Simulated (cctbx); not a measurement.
# Finding the light atoms

Cell a = 5.9850 Å, b = 6.5800 Å, c = 6.1300 Å, α = 90.00°, β = 93.39°, γ = 90.00°; space group P2_1/m (no. 11); content I2 Cu4 O6 H6. The heavier atoms are placed; H is still missing.

Simulated single-crystal data (cctbx): Ag Kα, λ = 0.56087 Å, to d = 0.8 Å, 80 % of the full sphere, strongest reflection 40000 counts, noise from counting, a 3 % proportional error and a noise floor of 4 counts (s.d.); no absorption.

Refinement without H (map in e/Å³):

```text
Rint 0.023, 537 unique reflections to 0.80 A
cycle     R1     wR2    GooF  max shift (A)
   1  0.0937  0.2638   9.513   0.03333
   2  0.0137  0.0344   1.241   0.00001
final R1 0.0137 wR2 0.0344 GooF 1.241  parameters 14  data/parameter 38.4
atom        x        y        z      Ueq    occ   su(xyz)  su(Uiso or U11)
I1     0.70362  0.25000  0.87312   0.0132  1.000  0.00004  0.0001
Cu1    0.50000  0.00000  0.50000   0.0138  1.000  0.00000  0.0001
Cu2    0.00218  0.25000  0.50995   0.0160  1.000  0.00007  0.0001
O1     0.81649  0.00678  0.35394   0.0217  1.000  0.00035  0.0004
O2     0.62761  0.75000  0.67865   0.0210  1.000  0.00048  0.0006
difference map: max 0.98 min -0.34 rms 0.13
Q1    0.4891  0.2500  0.0280    2    0.99  1.64 A from I1
Q2    0.9889  0.1629  0.2408    4    0.82  1.64 A from O1
Q3    0.3325  0.2500  0.0748    2    0.44  1.52 A from O2
Q4    0.1333  0.7500  0.7812    2    0.38  1.84 A from O1
Q5    0.1058  0.2500  0.7366    2    0.37  1.49 A from Cu2
Q6    0.3912  0.7500  0.2859    2    0.33  1.10 A from I1
Q7    0.3139  0.0478  0.4675    4    0.30  1.16 A from Cu1
Q8    0.1019  0.2500  0.0307    2    0.27  2.34 A from O2
```

Simulated single-crystal data (cctbx): neutrons of λ = 0.95 Å, to d = 0.7 Å, 80 % of the full sphere, strongest reflection 5000 counts, noise from counting, a 3 % proportional error and a noise floor of 4 counts (s.d.); no absorption.

Refinement without H (map in fm/Å³; only maxima are listed):

```text
Rint 0.038, 787 unique reflections to 0.70 A
cycle     R1     wR2    GooF  max shift (A)
   1  0.2884  0.5957  11.714   0.03960
   2  0.2501  0.5117  10.062   0.00006
final R1 0.2500 wR2 0.5117 GooF 10.062  parameters 14  data/parameter 56.2
atom        x        y        z      Ueq    occ   su(xyz)  su(Uiso or U11)
I1     0.70420  0.25000  0.87206   0.0074  1.000  0.00126  0.0015
Cu1    0.50000  0.00000  0.50000   0.0056  1.000  0.00000  0.0012
Cu2    0.00273  0.25000  0.51051   0.0085  1.000  0.00090  0.0012
O1     0.81752  0.00650  0.35476   0.0135  1.000  0.00094  0.0013
O2     0.62872  0.75000  0.67777   0.0153  1.000  0.00139  0.0016
difference map: max 7.91 min -18.89 rms 1.27
Q1    0.3009  0.7500  0.1244    2    7.99  0.04 A from I1
Q2    0.3832  0.2500  0.3231    2    7.96  0.07 A from O2
Q3    0.5000  0.0000  0.5000    2    7.91  0.00 A from Cu1
Q4    0.9968  0.2500  0.5165    2    7.78  0.05 A from Cu2
Q5    0.2037  0.9946  0.6404    4    5.71  0.13 A from O1
Q6    0.4490  0.7500  0.7312    2    2.64  1.14 A from O2
Q7    0.0492  0.2500  0.3035    2    2.51  1.31 A from Cu2
Q8    0.4795  0.7500  0.1533    2    2.40  1.10 A from I1
```

**Question.** Where is H, and which data fix it better?

H sits at (0.9823, 0.3303, 0.2437) and (0.4759, 1/4, 0.0562). Adding it takes R1 from 0.014 to 0.011 with X-rays and from 0.250 to 0.022 with neutrons. Its largest coordinate s.u. is 0.00829 with X-rays and 0.00030 with neutrons, so neutrons fix it better in these data. In the X-ray map Q1 and Q2 mark it. No listed neutron peak is on it. Natural H has a negative scattering length, so it shows as a hole in the neutron map (minimum -18.9), not among the maxima.

Final neutron refinement:

```text
Rint 0.038, 787 unique reflections to 0.70 A
cycle     R1     wR2    GooF  max shift (A)
   1  0.1911  0.3930   7.763   0.03761
   2  0.0220  0.0473   0.935   0.00020
final R1 0.0220 wR2 0.0473 GooF 0.935  parameters 21  data/parameter 37.5
atom        x        y        z      Ueq    occ   su(xyz)  su(Uiso or U11)
I1     0.70364  0.25000  0.87320   0.0133  1.000  0.00010  0.0001
Cu1    0.50000  0.00000  0.50000   0.0140  1.000  0.00000  0.0001
Cu2    0.00219  0.25000  0.51010   0.0162  1.000  0.00008  0.0001
O1     0.81607  0.00628  0.35408   0.0218  1.000  0.00008  0.0001
O2     0.62698  0.75000  0.67785   0.0217  1.000  0.00012  0.0001
H1     0.98250  0.33008  0.24376   0.0440  1.000  0.00022  0.0002
H2     0.47574  0.25000  0.05681   0.0426  1.000  0.00030  0.0003
difference map: max 0.50 min -0.42 rms 0.10
Q1    0.0908  0.2500  0.0420    2    0.52  1.52 A from H1
Q2    0.1319  0.0364  0.0089    4    0.40  1.95 A from H1
Q3    0.3345  0.7500  0.4960    2    0.38  1.92 A from Cu1
Q4    0.4366  0.9905  0.3368    4    0.37  1.05 A from Cu1
Q5    0.1466  0.2500  0.2528    2    0.37  1.11 A from H1
Q6    0.1228  0.2500  0.4151    2    0.36  0.95 A from Cu2
```

This is a model crystal, built by substitution and not relaxed, with assumed displacement parameters.

Measured cost of this study's runs, whether or not they are used above (cctbx, Cu2H3IO3), all on 1 thread of Arm Neoverse N1, shared host:

| run | runs | wall time |
| --- | --- | --- |
| simulated reflections | 2 | 0.33 s each |
| refinement | 4 | 0.46 to 0.53 s each |

[Middle refinement cycles are left out of these outputs.]

[Logs are printed without paths, hosts, clocks, repeated set-up lines and the standing remarks that a program may print on its own settings, such as how far it seeks lower states.]
